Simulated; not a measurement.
# Moving the knobs of a GW run on SnO2 (2H monolayer)

A base run on SnO2 (2H monolayer), then changed inputs.

Main program and level: unnamed code; G0W0 on PBEsol, plane waves, PAW; PAW set soft_1.

In doubt: GW ran without a cut-off Coulomb interaction for the vacuum (step 4), so the values of those runs are not to be relied on.

### 1. The structure

The cell holds 3 atoms: 1 Sn and 2 O. Its edges and angles: a = 3.063 Å, b = 3.063 Å, c = 28.100 Å, α = 90.0°, β = 90.0°, γ = 120.0°. Vacuum lies along c.

The structure was relaxed with PBEsol. The runs that relaxed it are not among those shown. The Coulomb interaction is cut off across the vacuum.

### 2. The base run: 3×3×1 mesh, 205 empty bands, screening to 54 eV, PAW set soft_1 files

G0W0 replaces the xc potential by the self-energy, built once from these orbitals. Only a window of levels is corrected, while the sums run over the empty bands that the input names. This step takes PAW set soft_1 files.

Input file input.yaml:

```yaml
crystal:
  lattice:
    - [3.0633657874, 0.0, 0.0]
    - [-1.5316828937, 2.652952593, 0.0]
    - [0.0, 0.0, 28.1]
  atoms:
    - { symbol: Sn, position: [0.3333333333, 0.6666666667, 0.5] }
    - { symbol: O, position: [0.6666666667, 0.3333333333, 0.5434533073] }
    - { symbol: O, position: [0.6666666667, 0.3333333333, 0.4565466927] }
  periodic: [true, true, false]
kpoints:
  mp_grid: { grid: [3, 3, 1] }
hamiltonian:
  xc: pbesol
  pseudopotentials: { kind: paw, paw: { folder: soft_1 }, xc_functional: pbe }
scf:
  occupations: { method: fixed }
gw:
  n_empty_bands: 205
  ecut_chi: 54.0
  qp_bands: [v2, c2]
  qp_kpoints: band_edges
  screening: { model: contour_deformation }
```

On the command line:

```bash
$ dft run input.yaml --threads 8 --pin off --max-ram 17510MiB --backend cpu --events-out ev --progress --plain --runs-dir out
```

Numbers of over 12 decimals in the logs are rounded to 6 here.

Log:

```text
Engine: dft, aarch64-unknown-linux-gnu
Pseudopotentials: kind: paw
Pseudopotential: Sn, paw, valence charge 14, recommended cutoff 420 eV (normal), soft_1/Sn.paw
Pseudopotential: O, paw, valence charge 6, recommended cutoff 420 eV (normal), soft_1/O.paw
Functional definition: PBEsol
  exchange = pbesol_x
  correlation = pbesol_c
Crystal: 3 atoms, lattice volume = 228.368 Å³
Basis set: ecut = 420 eV, 4437 PW (Γ)
Bands: 17, of which v1, the nominal top of the filled ones, is band 13 counted from 1 (12 counted from 0)
Symmetry: 12 space group operations
Space group: P-6m2 (ITA 187), of the structure as read, at distance tolerance 6.1e-5 Å
k-points: 3 of 9 (time reversal used)
Non-local potential: Sn, projectors of the file, l = 0: 2, l = 1: 2, l = 2: 2, l = 3: 1
Non-local potential: O, projectors of the file, l = 0: 2, l = 1: 2, l = 2: 1
PAW form: soft (Blöchl's): semilocal exchange-correlation on the pseudo side does not see the compensation charge
PAW frozen core: Sn, regenerated for the run's functional, and the local potential with it (the file was generated under x = pbe(κ = 0.804, μ = 0.219515), c = pbe(β = 0.066725))
PAW frozen core: O, regenerated for the run's functional, and the local potential with it (the file was generated under x = pbe(κ = 0.804, μ = 0.219515), c = pbe(β = 0.066725))
PAW one-centre angular grid: Sn, 590 points (default); XC on 64 Gauss nodes
PAW one-centre angular grid: O, 110 points (default); XC on 64 Gauss nodes
Initial density: superposition of atomic densities (neutral atoms: chi_scale 0, normalization atom)
Initial wavefunctions: pseudopotential atomic-orbital guess
Functional: x = pbesol(κ = 0.804, μ = 0.123457), c = pbesol(β = 0.046)
SCF iter   1: F=—  HF=-7072.118539 eV  |F-HF|=—  |Δ(HF+E_count)|=         —  Δρ=5.98e-2  dr2=9.93e0  ethr=3.10e-3  ⟨swp⟩=7.0  Hψ=288  notcnv=0  defer=6
preconditioner: auto → none  [insulator: Δε(μ)=2.406 eV  Ē_g=18.720 eV  n_scr=16 (ndim 8)  ℏωp=12.5 eV  f_vac=0.795  ε∞_Penn≈1.4]
SCF iter   2: F=—  HF=-7070.574981 eV  |F-HF|=—  |Δ(HF+E_count)|=    1.54e0  Δρ=4.86e-2  dr2=4.24e0  ethr=3.10e-3  ⟨swp⟩=5.7  Hψ=205  notcnv=0  defer=6
SCF iter   3: F=—  HF=-7069.449431 eV  |F-HF|=—  |Δ(HF+E_count)|=    1.13e0  Δρ=1.01e-2  dr2=1.07e-1  ethr=3.10e-3  ⟨swp⟩=5.3  Hψ=168  notcnv=0  defer=6
SCF iter   4: F=—  HF=-7069.434023 eV  |F-HF|=—  |Δ(HF+E_count)|=   1.54e-2  Δρ=1.68e-3  dr2=1.00e-2  ethr=4.10e-4  ⟨swp⟩=3.7  Hψ=139  notcnv=0  defer=6
SCF iter   5: F=—  HF=-7069.430302 eV  |F-HF|=—  |Δ(HF+E_count)|=   3.72e-3  Δρ=6.10e-4  dr2=5.97e-4  ethr=3.85e-5  ⟨swp⟩=4.0  Hψ=119  notcnv=0  defer=6
SCF iter   6: F=—  HF=-7069.430169 eV  |F-HF|=—  |Δ(HF+E_count)|=   1.33e-4  Δρ=2.34e-4  dr2=7.40e-5  ethr=2.30e-6  ⟨swp⟩=3.3  Hψ=130  notcnv=0  defer=6
SCF iter   7: F=—  HF=-7069.430147 eV  |F-HF|=—  |Δ(HF+E_count)|=   2.22e-5  Δρ=6.11e-5  dr2=4.87e-6  ethr=2.84e-7  ⟨swp⟩=2.7  Hψ=117  notcnv=0  defer=6
SCF iter   8: F=—  HF=-7069.430145 eV  |F-HF|=—  |Δ(HF+E_count)|=   1.93e-6  Δρ=1.01e-5  dr2=1.69e-7  ethr=1.87e-8  ⟨swp⟩=4.0  Hψ=111  notcnv=0  defer=6
SCF iter   9: F=-7069.430145 eV  HF=-7069.430145 eV  |F-HF|=1.86e-10  |Δ(HF+E_count)|=   5.05e-8  Δρ=8.51e-7  dr2=6.98e-10  ethr=3.85e-10  ⟨swp⟩=15.3  Hψ=324  notcnv=0
SCF 1 converged in 9 iterations: F = -7069.430145 eV  dr2 = 6.98e-10
[...]
NSCF: frozen V_eff on 3 k-points
G₀W₀ screening: q 1/3
[... further progress lines ...]
NSCF: frozen V_eff on 1 k-points
SCF converged after 9 iterations
Free energy (F): -7069.430145 eV
Harris-Foulkes:  -7069.430145 eV  (|F-HF|=1.86e-10)
Internal energy: -7069.430145 eV  (E = F + TS)
E sigma→0 (E₀):  -7069.430145 eV
Fermi energy:    -8.435702 eV
--- Per-component energies (eV) ---
  E_band       = -525.976421
  E_kinetic    = 505.006251
  E_local      = -46097.806116  (includes V_loc(G=0)·N_el)
  E_nonlocal   = 252.268895
  E_hartree    = 22744.190540
  E_xc         = -265.119916
  E_vxc        = -260.785229  (∫ρ·V_xc dr)
  E_paw        = -4611.933910  (= ΣΔE_a)
  E_vpaw       = -413.043390  (= ΣTr[D̂ρ^β])
  E_aug_tail   = 0.001720  (compensation charges beyond the density's cutoff)
  E_ewald      = 20403.606976
  E_core_change = 0.355415  (= ΣΔE_core)
  E_smearing   = -0.000000  (= −TS)
  E_closure    = -0.000000  (closes the sum)
  Σ components = -7069.430145   (vs F -7069.430145, Δ=0.00e0)
--- Band table (eV) ---
  k-point 0: bands = [... 9 lower, -9.7960, -9.2334, -9.2334, -9.1652, -7.7766, -2.6483, -0.2595, -0.0571]
  k-point 1: bands = [... 9 lower, -11.6211, -10.8547, -9.3639, -8.6751, -5.1927, -2.7182, 0.4617, 1.8877]
  k-point 2: bands = [... 9 lower, -11.8250, -11.5387, -10.4159, -8.4357, -3.6051, -3.5124, 1.5122, 2.1452]
--- G₀W₀: contour deformation, 7 samples at zero and on the imaginary axis and 1 off it, 9 q-points, 205 empty bands' worth ---
  eigenvalues of the whole cell's RPA ε∞ on this k-mesh (on a slab, of 1 + 4πα/V) = 1.1194, 2.8531, 2.8531; static W/v taken at q = 0 is 0.543267
  gw.qp_kpoints: band_edges: 3 of 3 stored k-points solved, in 1 pass; an edge of the gap read off the rows below is read off those points alone
  `?` marks the rows in doubt; gw_qp.tsv's column doubts and the gw_qp event give each row's grounds
    ik  band        ε_KS         Σx   Σc(E_QP)       V_xc       Z   E_QP_lin       E_QP  E_QP is
     0    12     -9.2334   -25.9291     4.7686   -20.9174  0.6575    -9.4801    -9.4765  root
     0    13     -9.1652   -24.7530     5.0071   -19.4152  0.6486    -9.5034    -9.4958  root
     0    14     -7.7766   -13.7382    -2.5124   -17.0809  0.6860    -6.9077    -6.9463  root
     0    15     -2.6483    -8.1681    -4.2592   -13.2184  0.7359    -1.8050    -1.8573  root
     1    12     -9.3639   -25.9935     4.7499   -20.9776  0.6568    -9.6344    -9.6300  root
     1    13     -8.6751   -25.7147     5.0460   -20.3288  0.6527    -9.0219    -9.0149  root
     1    14     -5.1927   -14.2690    -3.4242   -18.7766  0.6955    -4.0183    -4.1094  root
     1    15     -2.7182   -10.8371    -4.5218   -16.4441  0.7004    -1.5448    -1.6329  root
     2    12    -10.4159   -24.8305     4.7291   -19.7113  0.6865   -10.7699   -10.8059  root
     2    13     -8.4357   -26.2416     5.0778   -20.8278  0.6536    -8.7781    -8.7716  root
     2    14     -3.6051   -12.1389    -3.9267   -17.0953  0.6996    -2.4927    -2.5755  root
     2    15     -3.5124   -15.4495    -4.0173   -20.8247  0.6938    -1.9802    -2.1545  root ?
```

Elapsed: 6.3 s, on 8 threads of Arm Neoverse V2, shared host; peak memory 1.1 GiB; 38 s of CPU time.

Numbers from this step:

- bands summed: 218
- plane waves in the screening matrix: 195
- q-points in the mesh: 9
- G0W0 gap on the mesh: 1.825 eV
- k of the valence top: 0.3333, 0.3333, 0
- k of the conduction bottom: 0, 0, 0
- starting gap on the mesh: 0.6591 eV
- Z at the valence top: 0.6536
- Z at the conduction bottom: 0.6860
- least direct G0W0 gap on the computed points: 2.530 eV

The gap on the mesh goes from 0.66 eV to 1.83 eV, a correction of +1.17 eV. Between the two edge states, bare exchange in place of the xc potential would open the gap by 8.76 eV, and correlation takes back 7.59 eV.

### 3. Variant: taller cell

The cell differs from the one that the last finished run ended in (c 28.100 → 40.100 Å).

input.yaml, the sections that differ from step 2:

```yaml
crystal:
  lattice:
    - [3.0633657874, 0.0, 0.0]
    - [-1.5316828937, 2.652952593, 0.0]
    - [0.0, 0.0, 40.1]
  atoms:
    - { symbol: Sn, position: [0.3333333333, 0.6666666667, 0.5] }
    - { symbol: O, position: [0.6666666667, 0.3333333333, 0.5304498238] }
    - { symbol: O, position: [0.6666666667, 0.3333333333, 0.4695501762] }
  periodic: [true, true, false]
gw:
  n_empty_bands: 293
  ecut_chi: 54.0
  qp_bands: [v2, c2]
  qp_kpoints: band_edges
  screening: { model: contour_deformation }
# kpoints, hamiltonian, scf: as in step 2
```

Log:

```text
[...]
Crystal: 3 atoms, lattice volume = 325.891 Å³
Basis set: ecut = 420 eV, 6315 PW (Γ)
Bands: 17, of which v1, the nominal top of the filled ones, is band 13 counted from 1 (12 counted from 0)
Symmetry: 12 space group operations
[...]
k-points: 3 of 9 (time reversal used)
[...]
SCF iter   1: F=—  HF=-7072.118636 eV  |F-HF|=—  |Δ(HF+E_count)|=         —  Δρ=4.99e-2  dr2=9.87e0  ethr=3.10e-3  ⟨swp⟩=7.0  Hψ=295  notcnv=0  defer=6
[...]
SCF iter   9: F=-7069.430143 eV  HF=-7069.430143 eV  |F-HF|=3.21e-9  |Δ(HF+E_count)|=   6.13e-8  Δρ=1.53e-6  dr2=5.22e-9  ethr=3.85e-10  ⟨swp⟩=15.7  Hψ=324  notcnv=0
SCF 1 converged in 9 iterations: F = -7069.430143 eV  dr2 = 5.22e-9
[...]
NSCF: frozen V_eff on 3 k-points
G₀W₀ screening: q 1/3
[... further progress lines ...]
[...]
SCF converged after 9 iterations
Free energy (F): -7069.430143 eV
[...]
Internal energy: -7069.430143 eV  (E = F + TS)
E sigma→0 (E₀):  -7069.430143 eV
Fermi energy:    -8.435537 eV
[...]
--- Band table (eV) ---
  k-point 0: bands = [... 9 lower, -9.7960, -9.2334, -9.2334, -9.1652, -7.7765, -2.6483, -0.2673, -0.0911]
  k-point 1: bands = [... 9 lower, -11.6212, -10.8547, -9.3640, -8.6750, -5.1927, -2.7182, 0.4618, 1.8866]
  k-point 2: bands = [... 9 lower, -11.8250, -11.5387, -10.4159, -8.4355, -3.6051, -3.5123, 1.5122, 2.1452]
[...]
bands read: the sum over 306 bands ends inside a degenerate multiplet in 1 slot, whose members it reads at an even weight; the widest, k=0: bands 306 to 307 (counted from 1) at 1/2 each
[...]
0    12     -9.2334   -25.9290     4.7610   -20.9172  0.6576    -9.4881    -9.4842  root
     0    13     -9.1652   -24.7531     5.0031   -19.4153  0.6486    -9.5075    -9.4998  root
     0    14     -7.7765   -13.7381    -2.5101   -17.0808  0.6862    -6.9050    -6.9440  root
     0    15     -2.6483    -8.1682    -4.2619   -13.2186  0.7361    -1.8079    -1.8599  root
     1    12     -9.3640   -25.9936     4.7427   -20.9776  0.6570    -9.6419    -9.6372  root
     1    13     -8.6750   -25.7147     5.0414   -20.3287  0.6527    -9.0268    -9.0196  root
     1    14     -5.1927   -14.2690    -3.4231   -18.7767  0.6956    -4.0168    -4.1082  root
     1    15     -2.7182   -10.8371    -4.5224   -16.4441  0.7004    -1.5457    -1.6335  root
     2    12    -10.4159   -24.8305     4.7242   -19.7113  0.6864   -10.7763   -10.8110  root
     2    13     -8.4355   -26.2414     5.0729   -20.8274  0.6536    -8.7834    -8.7767  root
     2    14     -3.6051   -12.1388    -3.9272   -17.0951  0.6997    -2.4932    -2.5760  root
     2    15     -3.5123   -15.4495    -4.0177   -20.8246  0.6939    -1.9807    -2.1549  root ?
```

It took 15 s on 8 threads; peak memory 1.9 GiB.

The G0W0 gap on the mesh is 1.833 eV.

Against the base:

```csv
setting,base,variant
empty bands,205,293
cell height (Å),28.1,40.1
```

```csv
quantity,variant,base
starting gap on the mesh,0.659,0.659
G0W0 gap on the mesh,1.833,1.825
least direct G0W0 gap on the computed points,2.540,2.530
Z at the valence top,0.654,0.654
Z at the conduction bottom,0.686,0.686
```

### 4. Variant: repeated sheets, Coulomb interaction not cut

The cell differs from the one that the last finished run ended in (c 40.100 → 14.400 Å).

input.yaml, the sections that differ from step 3:

```yaml
crystal:
  lattice:
    - [3.0633657874, 0.0, 0.0]
    - [-1.5316828937, 2.652952593, 0.0]
    - [0.0, 0.0, 14.4]
  atoms:
    - { symbol: Sn, position: [0.3333333333, 0.6666666667, 0.5] }
    - { symbol: O, position: [0.6666666667, 0.3333333333, 0.584794301] }
    - { symbol: O, position: [0.6666666667, 0.3333333333, 0.415205699] }
  periodic: [true, true, true]
gw:
  n_empty_bands: 105
  ecut_chi: 54.0
  qp_bands: [v2, c2]
  qp_kpoints: band_edges
  screening: { model: contour_deformation }
# kpoints, hamiltonian, scf: as in step 3
```

Log:

```text
[...]
Crystal: 3 atoms, lattice volume = 117.028 Å³
Basis set: ecut = 420 eV, 2305 PW (Γ)
Bands: 17, of which v1, the nominal top of the filled ones, is band 13 counted from 1 (12 counted from 0)
Symmetry: 12 space group operations
[...]
k-points: 3 of 9 (time reversal used)
[...]
SCF iter   1: F=—  HF=-7072.116951 eV  |F-HF|=—  |Δ(HF+E_count)|=         —  Δρ=8.33e-2  dr2=9.91e0  ethr=3.10e-3  ⟨swp⟩=5.7  Hψ=258  notcnv=0  defer=6
[...]
SCF iter   9: F=-7069.430028 eV  HF=-7069.430028 eV  |F-HF|=1.08e-9  |Δ(HF+E_count)|=   2.33e-7  Δρ=1.87e-6  dr2=2.61e-9  ethr=3.85e-10  ⟨swp⟩=9.3  Hψ=281  notcnv=0
SCF 1 converged in 9 iterations: F = -7069.430028 eV  dr2 = 2.61e-9
[...]
G₀W₀ screening: q 1/3
[... further progress lines ...]
[...]
SCF converged after 9 iterations
Free energy (F): -7069.430028 eV
[...]
Internal energy: -7069.430028 eV  (E = F + TS)
E sigma→0 (E₀):  -7069.430028 eV
Fermi energy:    -2.920391 eV
[...]
--- Band table (eV) ---
  k-point 0: bands = [... 9 lower, -4.2809, -3.7185, -3.7185, -3.6501, -2.2615, 2.8672, 5.1472, 5.8063]
  k-point 1: bands = [... 9 lower, -6.1060, -5.3395, -3.8488, -3.1598, 0.3224, 2.7970, 5.9782, 7.3223]
  k-point 2: bands = [... 9 lower, -6.3098, -6.0234, -4.9007, -2.9204, 1.9100, 2.0028, 7.0273, 7.6604]
[...]
0    12     -3.7185   -25.9619     4.8620   -20.9179  0.6578    -3.9024    -3.9005  root
     0    13     -3.6501   -24.9572     5.1793   -19.4157  0.6489    -4.0213    -4.0123  root
     0    14     -2.2615   -13.6076    -2.5998   -17.0813  0.6864    -1.3464    -1.3876  root
     0    15      2.8672    -8.1523    -4.3034   -13.2272  0.7349     3.6862     3.6388  root
     1    12     -3.8488   -26.0452     4.8541   -20.9775  0.6572    -4.0651    -4.0624  root
     1    13     -3.1598   -25.8414     5.1820   -20.3285  0.6528    -3.4970    -3.4906  root
     1    14      0.3224   -14.1854    -3.4844   -18.7766  0.6961     1.5201     1.4292  root
     1    15      2.7970   -10.7877    -4.5658   -16.4439  0.7005     3.9721     3.8874  root
     2    12     -4.9007   -24.9349     4.8595   -19.7110  0.6616    -5.2148    -5.2652  root
     2    13     -2.9204   -26.3367     5.1991   -20.8274  0.6537    -3.2358    -3.2306  root
     2    14      1.9100   -12.0569    -3.9887   -17.0952  0.7002     3.0419     2.9597  root
     2    15      2.0028   -15.3788    -4.0640   -20.8246  0.6944     3.5568     3.3846  root ?
```

Elapsed: 1.8 s, on 8 threads; peak memory 0.49 GiB.

Against the base:

```csv
setting,base,variant
empty bands,205,105
cell height (Å),28.1,14.4
Coulomb cut-off,across the vacuum,none
```

```csv
quantity,variant,base
starting gap on the mesh,0.659,0.659
G0W0 gap on the mesh,1.843,1.825
least direct G0W0 gap on the computed points,2.513,2.530
Z at the valence top,0.654,0.654
Z at the conduction bottom,0.686,0.686
```

### 5. Summary of results

```json
{
  "base": "1.83 eV, 6.3 s",
  "taller cell": "1.83 eV, 15 s",
  "repeated sheets, Coulomb interaction not cut": "1.84 eV, 1.8 s"
}
```

What this shows: Taller cell: the gap moves by +0.01 eV and the time by a factor of 2.3. The variant differs from the base in empty bands and cell height together, so the change can't be laid to one of them. Repeated sheets, Coulomb interaction not cut: the gap moves by +0.02 eV and the time by a factor of 0.28; such settings are too crude to quote. The variant differs from the base in empty bands, cell height and Coulomb cut-off together, so the change can't be laid to one of them. All runs here use a coarse mesh and modest cutoffs; they test settings and are not final values. Mesh or cutoff lie under what a gap needs, so these runs test behaviour and cost; their gaps are not to be quoted. The mesh in the plane is coarse for a sheet; gap and any exciton binding can still move on denser ones. The many-body steps are scalar-relativistic: spin-orbit coupling is not in them.

[Paths, hosts, dates, memory and timing lines, banners, echoed tables and standing remarks are left out of the program output.]

[Logs are printed without paths, hosts, clocks, repeated set-up lines and the standing remarks that a program may print on its own settings, such as how far it seeks lower states.]

[Runs of the session that timed out or met a known fault of the program may be left out.]

[Cells called generated may have been cut or substituted from an entry of the Crystallography Open Database or the Materials Project.]

[Hosts, paths, dates, database ids (printed as entryN), source tags and the programs' standing remarks are cut or masked in the printed files.]
